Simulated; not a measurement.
# Ta(110) / 3 layers W(110) / Ta(110): conductance against the span of the transmission's k-mesh

Wanted: the least effort in the span of the transmission's k-mesh that serves for the transmission of Ta(110) / 3 layers W(110) / Ta(110).

Method: plane-wave DFT, PBE, PAW files; ballistic transport by layer matching (Landauer), zero bias.

## (1) Starting point

The cell holds 12 atoms: 9 Ta and 3 W. Cell: a = 2.860 Å, b = 2.860 Å, c = 27.183 Å, α = 90.0°, β = 90.0°, γ = 109.5°. It derives from Ta and W. Regions: lead, 9 atoms (9 Ta); films, 3 atoms (3 W). The structure is stacked along c, and the current runs across the ab planes.

## (2) Rung 1

This rung of a ladder sets the span of the transmission's k-mesh to 10 Å, coarser than advised. Energies from -0.27 to 0.27 eV in steps of 0.036 eV cover the slope of the Fermi function at 300 K, so the program can form a conductance.

input.yaml reads:

```yaml
crystal:
  lattice:
    - [1.65128, -2.3352625713, 0.0]
    - [1.65128, 2.3352625713, 0.0]
    - [0.0, 0.0, 27.1825129436]
  atoms:
    - { symbol: Ta, position: [0.0, 0.0, 0.042955237] }
    - { symbol: Ta, position: [0.5, 0.5, 0.128865711] }
    - { symbol: Ta, position: [0.0, 0.0, 0.214776185] }
    - { symbol: Ta, position: [0.5, 0.5, 0.300686659] }
    - { symbol: W, position: [0.0, 0.0, 0.3814428516] }
    - { symbol: W, position: [0.5, 0.5, 0.457044763] }
    - { symbol: W, position: [0.0, 0.0, 0.5326466744] }
    - { symbol: Ta, position: [0.5, 0.5, 0.613402867] }
    - { symbol: Ta, position: [0.0, 0.0, 0.699313341] }
    - { symbol: Ta, position: [0.5, 0.5, 0.785223815] }
    - { symbol: Ta, position: [0.0, 0.0, 0.871134289] }
    - { symbol: Ta, position: [0.5, 0.5, 0.957044763] }
kpoints:
  mp_grid: { grid: [12, 12, 1] }
hamiltonian:
  xc: pbe
scf:
  occupations: { method: fermi_dirac, width: 0.1 }
output:
  transmission: { leads: [[0, 1]], kmesh: [4, 4], e_range: [-0.27, 0.27], de: 0.036 }
```

Run with:

```console
$ dft run input.yaml --threads 4 --pin off --max-ram 8192MiB --backend cpu --events-out ev --progress --plain --runs-dir out
```

Numbers of over 12 decimals in the logs are rounded to 6 here.

The program printed:

```text
Engine: dft, x86_64-unknown-linux-gnu
Pseudopotentials: kind: paw
Pseudopotential: Ta, paw, valence charge 13, recommended cutoff 420 eV (normal), Ta.paw
Pseudopotential: W, paw, valence charge 14, recommended cutoff 420 eV (normal), W.paw
Functional definition: PBE
  parameter kappa = 0.804
  parameter beta = 0.066725
  exchange = pbe_x(kappa = kappa, mu = beta*pi^2/3)
  correlation = pbe_c(beta = beta)
Crystal: 12 atoms, lattice volume = 209.641 Å³
Basis set: ecut = 420 eV, 4117 PW (Γ)
Bands: 96, of which v1, the nominal top of the filled ones, is band 80 counted from 1 (79 counted from 0)
Symmetry: 8 space group operations
Space group: Cmmm (ITA 65), of the structure as read, at distance tolerance 5.9e-5 Å
k-points: 43 of 144
Non-local potential: Ta, projectors of the file, l = 0: 3, l = 1: 2, l = 2: 2, l = 3: 1
Non-local potential: W, projectors of the file, l = 0: 3, l = 1: 2, l = 2: 2, l = 3: 1
PAW form: soft (Blöchl's): semilocal exchange-correlation on the pseudo side does not see the compensation charge
PAW one-centre angular grid: Ta, 590 points (default); XC on 64 Gauss nodes
PAW one-centre angular grid: W, 590 points (default); XC on 64 Gauss nodes
Initial density: superposition of atomic densities (neutral atoms: chi_scale 0, normalization atom), corrected by the library's trained network
Initial wavefunctions: pseudopotential atomic-orbital guess
Functional: x = pbe(κ = 0.804, μ = 0.219515), c = pbe(β = 0.066725)
SCF iter   1: F=—  HF=-120545.265794 eV  |F-HF|=—  |Δ(HF+E_count)|=         —  Δρ=1.51e-2  dr2=5.97e1  ethr=1.77e-3  ⟨swp⟩=5.5  Hψ=15938  notcnv=0  defer=18
preconditioner: auto → Kerker (q_TF=auto, 2.605 Å⁻¹)  [metal: Δε(μ)=0.013 eV  Ē_g=4.568 eV  σ=0.100 eV  W_gap=0.03  n_scr=66 (ndim 8)  ℏωp=20.4 eV  f_vac=0.000  D(μ)=12.33/eV (n_scr^D=134)]
SCF iter   2: F=—  HF=-120544.919772 eV  |F-HF|=—  |Δ(HF+E_count)|=   3.46e-1  Δρ=4.63e-3  dr2=5.09e0  ethr=1.77e-3  ⟨swp⟩=1.4  Hψ=4797  notcnv=0  defer=25
SCF iter   3: F=—  HF=-120544.876399 eV  |F-HF|=—  |Δ(HF+E_count)|=   4.34e-2  Δρ=2.29e-3  dr2=2.48e-1  ethr=1.77e-3  ⟨swp⟩=1.2  Hψ=4062  notcnv=0  defer=25
SCF iter   4: F=—  HF=-120544.867833 eV  |F-HF|=—  |Δ(HF+E_count)|=   8.57e-3  Δρ=4.70e-4  dr2=2.69e-3  ethr=1.56e-4  ⟨swp⟩=1.5  Hψ=4675  notcnv=0  defer=53
SCF iter   5: F=—  HF=-120544.867764 eV  |F-HF|=—  |Δ(HF+E_count)|=   6.88e-5  Δρ=9.88e-5  dr2=1.70e-5  ethr=1.69e-6  ⟨swp⟩=2.1  Hψ=5238  notcnv=0  defer=53
SCF iter   6: F=—  HF=-120544.867729 eV  |F-HF|=—  |Δ(HF+E_count)|=   3.50e-5  Δρ=2.74e-5  dr2=1.31e-6  ethr=1.07e-8  ⟨swp⟩=2.0  Hψ=5452  notcnv=0  defer=53
SCF iter   7: F=—  HF=-120544.867729 eV  |F-HF|=—  |Δ(HF+E_count)|=   2.13e-7  Δρ=3.05e-6  dr2=2.12e-7  ethr=8.25e-10  ⟨swp⟩=2.0  Hψ=5215  notcnv=0  defer=53
SCF iter   8: F=-120544.867729 eV  HF=-120544.867729 eV  |F-HF|=1.42e-8  |Δ(HF+E_count)|=   5.37e-9  Δρ=6.35e-7  dr2=1.45e-8  ethr=6.29e-11  ⟨swp⟩=9.4  Hψ=10167  notcnv=0
SCF 1 converged in 8 iterations: F = -120544.867729 eV  dr2 = 1.45e-8
  greatest PAW one-centre occupation: 1.000 electrons in one spin orbital (limit 2), on the W atom at site 6 (counted from 0), in its partial waves of l = 0
transmission: 33 of 322 steps passed
transmission: 65 of 322 steps passed
[...]
transmission: 322 of 322 steps passed
SCF converged after 8 iterations
Free energy (F): -120544.867729 eV
Harris-Foulkes:  -120544.867729 eV  (|F-HF|=1.42e-8)
Internal energy: -120544.455886 eV  (E = F + TS)
E sigma→0 (E₀):  -120544.661808 eV
Entropy (-TS):   -0.411843 eV (-34.320 meV/atom)
Fermi energy:    19.468380 eV
--- Per-component energies (eV) ---
  E_band       = -1194.147356
  E_kinetic    = 4647.199240
  E_local      = -8577.044694  (includes V_loc(G=0)·N_el)
  E_nonlocal   = 136.826981
  E_hartree    = 3273.203456
  E_xc         = -2768.198125
  E_vxc        = -2554.515536  (∫ρ·V_xc dr)
  E_paw        = -101258.171028  (= ΣΔE_a)
  E_vpaw       = -1393.015055  (= ΣTr[D̂ρ^β])
  E_aug_tail   = 0.001158  (compensation charges beyond the density's cutoff)
  E_ewald      = -15998.272874
  E_smearing   = -0.411843  (= −TS)
  E_closure    = 0.000000  (closes the sum)
  Σ components = -120544.867729   (vs F -120544.867729, Δ=0.00e0)
--- Band table (eV; the first three rows and the last of 43) ---
  k-point 0: bands = [... 76 lower, 19.7755, 19.7890, 19.8490, 19.9688, 20.0575, 20.1540, 20.1723, 20.2823, ... 12 higher]
  k-point 1: bands = [... 76 lower, 19.5819, 19.7990, 19.8554, 19.9062, 19.9480, 20.0184, 20.1159, 20.1171, ... 12 higher]
  k-point 2: bands = [... 76 lower, 19.2922, 19.3240, 19.3994, 19.5246, 19.6036, 19.7156, 19.8090, 19.8339, ... 12 higher]
  k-point 42: bands = [... 76 lower, 20.2306, 20.2841, 20.6872, 20.8718, 20.9466, 21.3864, 21.4216, 22.2140, ... 12 higher]
--- Transmission ---
  basis      : 67 plane waves across, 46 finite elements along
  points     : 7, standing for a mesh of 4 x 4
  filling    : by the input's occupations and mesh, since the crystals that have channels conduct as metals do. If one of these is a semiconductor, that mesh has misplaced its level
  energies   : 16 from -0.270000 to 0.270000 eV about the Fermi level, 0.036000 eV apart; the leads are filled to 0.000000 eV, and channels, transmission and decay are at 0.018000 eV
  crystal 0  : Ta1, at the sites [0, 1], period 2.3353 Å, over 21.02 Å; its Hamiltonian steps by up to 0.6 meV
    offset         : up to 0.0000 Å between an atom of the period and one for which it stands
    filled         : 79.6 meV over the level at which it is neutral
    channels       : 1.062500e0 a spin
    conductance    : 1.1291e15 S/m² at 300 K; may be off by some 0.0 % by where its bands' edges are placed, 156.9 % from the k-mesh, 30.1 % from the distance to neutral
    slowest decay  : 0.1570 /Å at (0.2500, 0.0000)
  junction   : crystal 0 to crystal 0, -0.70 to 24.15 Å
    transmission   : 7.629958e-1 a spin
    conductance    : 7.3542e14 S/m² at 300 K (1.8035e15 on every other point, 7.3689e14 on every other energy)
    error estimate : 0.2 % from the energy spacing and 0.0 % from band edges of the leads and from resonances (wavevectors taken as independent; lower de), 217.4 % from the k-mesh, 0.3 % from the steps of its leads' Hamiltonians or their offsets (lay more layers), 5.8 % from the distance to neutral
    resistance     : 4.7397e-4 Ω µm² beyond half of each lead's own
```

The job ended after 17 s (4 threads of AMD EPYC 9R14 (Zen 4), shared host; peak memory 1.2 GiB).

The run finished; it serves as a test, and its numbers are not taken as the result.

## (3) Rung 2

This rung of a ladder sets the span of the transmission's k-mesh to 20 Å, coarser than advised.

Changes to input.yaml since step 2:

```diff
@@ -25,2 +25,2 @@
 output:
-  transmission: { leads: [[0, 1]], kmesh: [4, 4], e_range: [-0.27, 0.27], de: 0.036 }
+  transmission: { leads: [[0, 1]], kmesh: [8, 8], e_range: [-0.27, 0.27], de: 0.036 }
```

The program printed:

```text
[...]
Crystal: 12 atoms, lattice volume = 209.641 Å³
Basis set: ecut = 420 eV, 4117 PW (Γ)
Bands: 96, of which v1, the nominal top of the filled ones, is band 80 counted from 1 (79 counted from 0)
Symmetry: 8 space group operations
[...]
k-points: 43 of 144
[...]
SCF iter   1: F=—  HF=-120545.265794 eV  |F-HF|=—  |Δ(HF+E_count)|=         —  Δρ=1.51e-2  dr2=5.97e1  ethr=1.77e-3  ⟨swp⟩=5.5  Hψ=15938  notcnv=0  defer=18
[...]
SCF iter   8: F=-120544.867729 eV  HF=-120544.867729 eV  |F-HF|=1.42e-8  |Δ(HF+E_count)|=   5.37e-9  Δρ=6.35e-7  dr2=1.45e-8  ethr=6.29e-11  ⟨swp⟩=9.4  Hψ=10167  notcnv=0
SCF 1 converged in 8 iterations: F = -120544.867729 eV  dr2 = 1.45e-8
[...]
transmission: 97 of 966 steps passed
transmission: 194 of 966 steps passed
[...]
transmission: 966 of 966 steps passed
SCF converged after 8 iterations
Free energy (F): -120544.867729 eV
[...]
Internal energy: -120544.455886 eV  (E = F + TS)
E sigma→0 (E₀):  -120544.661808 eV
Entropy (-TS):   -0.411843 eV (-34.320 meV/atom)
Fermi energy:    19.468380 eV
[...]
--- Band table (eV; the first three rows and the last of 43) ---
  k-point 0: bands = [... 76 lower, 19.7755, 19.7890, 19.8490, 19.9688, 20.0575, 20.1540, 20.1723, 20.2823, ... 12 higher]
  k-point 1: bands = [... 76 lower, 19.5819, 19.7990, 19.8554, 19.9062, 19.9480, 20.0184, 20.1159, 20.1171, ... 12 higher]
  k-point 2: bands = [... 76 lower, 19.2922, 19.3240, 19.3994, 19.5246, 19.6036, 19.7156, 19.8090, 19.8339, ... 12 higher]
  k-point 42: bands = [... 76 lower, 20.2306, 20.2841, 20.6872, 20.8718, 20.9466, 21.3864, 21.4216, 22.2140, ... 12 higher]
--- Transmission ---
  basis      : 67 plane waves across, 46 finite elements along
  points     : 21, standing for a mesh of 8 x 8
[...]
filled         : 16.8 meV over the level at which it is neutral
    channels       : 1.640625e0 a spin
[...]
slowest decay  : 0.1505 /Å at (-0.3750, 0.1250)
  junction   : crystal 0 to crystal 0, -0.70 to 24.15 Å
    transmission   : 7.679863e-1 a spin
[...]
resistance     : 6.5021e-4 Ω µm² beyond half of each lead's own
```

The job ended after 20 s (4 threads; peak memory 1.2 GiB).

The run finished; it serves as a test, and its numbers are not taken as the result.

## (4) Rung 3

This rung of a ladder sets the span of the transmission's k-mesh to 35 Å.

Changes to input.yaml since step 3:

```diff
@@ -25,2 +25,6 @@
 output:
-  transmission: { leads: [[0, 1]], kmesh: [8, 8], e_range: [-0.27, 0.27], de: 0.036 }
+  transmission:
+    leads: [[0, 1]]
+    kmesh: [14, 14]
+    e_range: [-0.27, 0.27]
+    de: 0.036
```

The program printed:

```text
[...]
Crystal: 12 atoms, lattice volume = 209.641 Å³
Basis set: ecut = 420 eV, 4117 PW (Γ)
Bands: 96, of which v1, the nominal top of the filled ones, is band 80 counted from 1 (79 counted from 0)
Symmetry: 8 space group operations
[...]
k-points: 43 of 144
[...]
SCF iter   1: F=—  HF=-120545.265794 eV  |F-HF|=—  |Δ(HF+E_count)|=         —  Δρ=1.51e-2  dr2=5.97e1  ethr=1.77e-3  ⟨swp⟩=5.5  Hψ=15938  notcnv=0  defer=18
[...]
SCF iter   8: F=-120544.867729 eV  HF=-120544.867729 eV  |F-HF|=1.42e-8  |Δ(HF+E_count)|=   5.37e-9  Δρ=6.35e-7  dr2=1.45e-8  ethr=6.29e-11  ⟨swp⟩=9.4  Hψ=10167  notcnv=0
SCF 1 converged in 8 iterations: F = -120544.867729 eV  dr2 = 1.45e-8
[...]
transmission: 263 of 2622 steps passed
transmission: 525 of 2622 steps passed
[...]
transmission: 2622 of 2622 steps passed
SCF converged after 8 iterations
Free energy (F): -120544.867729 eV
[...]
Internal energy: -120544.455886 eV  (E = F + TS)
E sigma→0 (E₀):  -120544.661808 eV
Entropy (-TS):   -0.411843 eV (-34.320 meV/atom)
Fermi energy:    19.468380 eV
[...]
--- Band table (eV; the first three rows and the last of 43) ---
  k-point 0: bands = [... 76 lower, 19.7755, 19.7890, 19.8490, 19.9688, 20.0575, 20.1540, 20.1723, 20.2823, ... 12 higher]
  k-point 1: bands = [... 76 lower, 19.5819, 19.7990, 19.8554, 19.9062, 19.9480, 20.0184, 20.1159, 20.1171, ... 12 higher]
  k-point 2: bands = [... 76 lower, 19.2922, 19.3240, 19.3994, 19.5246, 19.6036, 19.7156, 19.8090, 19.8339, ... 12 higher]
  k-point 42: bands = [... 76 lower, 20.2306, 20.2841, 20.6872, 20.8718, 20.9466, 21.3864, 21.4216, 22.2140, ... 12 higher]
--- Transmission ---
  basis      : 67 plane waves across, 46 finite elements along
  points     : 57, standing for a mesh of 14 x 14
[...]
filled         : 9.4 meV over the level at which it is neutral
    channels       : 1.617347e0 a spin
[...]
slowest decay  : 0.0698 /Å at (-0.3571, 0.1429)
  junction   : crystal 0 to crystal 0, -0.70 to 24.15 Å
    transmission   : 8.371126e-1 a spin
[...]
resistance     : 5.6844e-4 Ω µm² beyond half of each lead's own
```

Run time: 41 s. Hardware: 4 threads; peak memory 1.2 GiB.

Numbers from this step:

* free energy: -120544.8677 eV
* energy at zero smearing: -120544.6618 eV
* Fermi energy: 19.47 eV
* cell area: 7.712 Å²
* step of the lead's potential: 0.6 meV
* ballistic conductance of the lead: 1.65e15 S/m²
* estimated errors of the lead's conductance: 0, 10.8, 0.4 % (band edges, k-mesh, distance from neutral)
* lead conductance per cell: 1.646 G₀
* conductance of the junction: 8.53e14 S/m²
* junction conductance per cell: 0.8486 G₀
* estimated errors of the junction's conductance: 0.2, 0.1, 14.4, 0.2, 0.4 % (energy step, band edges, k-mesh, leads' steps, distance from neutral)
* area resistance that the stack adds (contact term taken off, spin by spin): 0.5684 fΩ m²

Per spin. The transmission, zone mean by energy, zero at the Fermi level:

```
energy (eV)  transmission, zone mean
     -0.270                    0.968
     -0.234                    0.956
     -0.198                    0.949
     -0.162                    0.917
     -0.126                    0.902
     -0.090                    0.882
     -0.054                    0.867
     -0.018                    0.856
      0.018                    0.837
      0.054                    0.826
      0.090                    0.823
      0.126                    0.814
      0.162                    0.807
      0.198                    0.795
      0.234                    0.778
      0.270                    0.768
```

The lead's potential steps by 0.6 meV from period to period, small in itself. The program estimates the junction's conductance to 14 % from the k-mesh, 0.4 % from the leads' distance from neutral and 0.2 % from their steps.

## (5) Rung 4

This rung of a ladder sets the span of the transmission's k-mesh to 60 Å.

Changes to input.yaml since step 4:

```diff
@@ -27,3 +27,3 @@
     leads: [[0, 1]]
-    kmesh: [14, 14]
+    kmesh: [24, 24]
     e_range: [-0.27, 0.27]
```

The program printed:

```text
[...]
Crystal: 12 atoms, lattice volume = 209.641 Å³
Basis set: ecut = 420 eV, 4117 PW (Γ)
Bands: 96, of which v1, the nominal top of the filled ones, is band 80 counted from 1 (79 counted from 0)
Symmetry: 8 space group operations
[...]
k-points: 43 of 144
[...]
--- Transmission ---
  basis      : 67 plane waves across, 46 finite elements along
  points     : 157, standing for a mesh of 24 x 24
[...]
filled         : 16.3 meV over the level at which it is neutral
    channels       : 1.678819e0 a spin
[...]
slowest decay  : 0.0511 /Å at (-0.4167, 0.1667)
  junction   : crystal 0 to crystal 0, -0.70 to 24.15 Å
    transmission   : 8.472505e-1 a spin
[...]
resistance     : 5.7195e-4 Ω µm² beyond half of each lead's own
[key lines of the parts left out:]
SCF converged after 8 iterations
Free energy (F): -120544.867729 eV
Fermi energy:    19.468380 eV
```

Wall time 1.7 min (4 threads); peak memory 1.2 GiB.

This step gave:

```yaml
ballistic_conductance_of_the_lead: 1.71e15 S/m²
estimated_errors_of_the_lead_s_conductance: 0, 5.2, 1.4 % (band edges, k-mesh, distance from neutral)
lead_conductance_per_cell: 1.698 G₀
conductance_of_the_junction: 8.63e14 S/m²
junction_conductance_per_cell: 0.8594 G₀
estimated_errors_of_the_junction_s_conductance: 0, 0.5, 5.5, 0.2, 1 % (energy step, band edges, k-mesh, leads' steps, distance from neutral)
area_resistance_that_the_stack_adds_contact_term_taken_off_spin_by_spin: 0.5719 fΩ m²
```

The conductance of the junction is 8.6e14 S/m², 1.3 % over the 8.5e14 S/m² of the last finished run, within the error estimates, leads' steps apart, of 14 and 5.5 %.

(Continued in part 2 of 2.)

[Logs are printed without paths, hosts, clocks, repeated set-up lines and the standing remarks that a program may print on its own settings, such as how far it seeks lower states.]

[Hosts, paths, dates, database ids (printed as entryN), source tags and the programs' standing remarks are cut or masked in the printed files.]
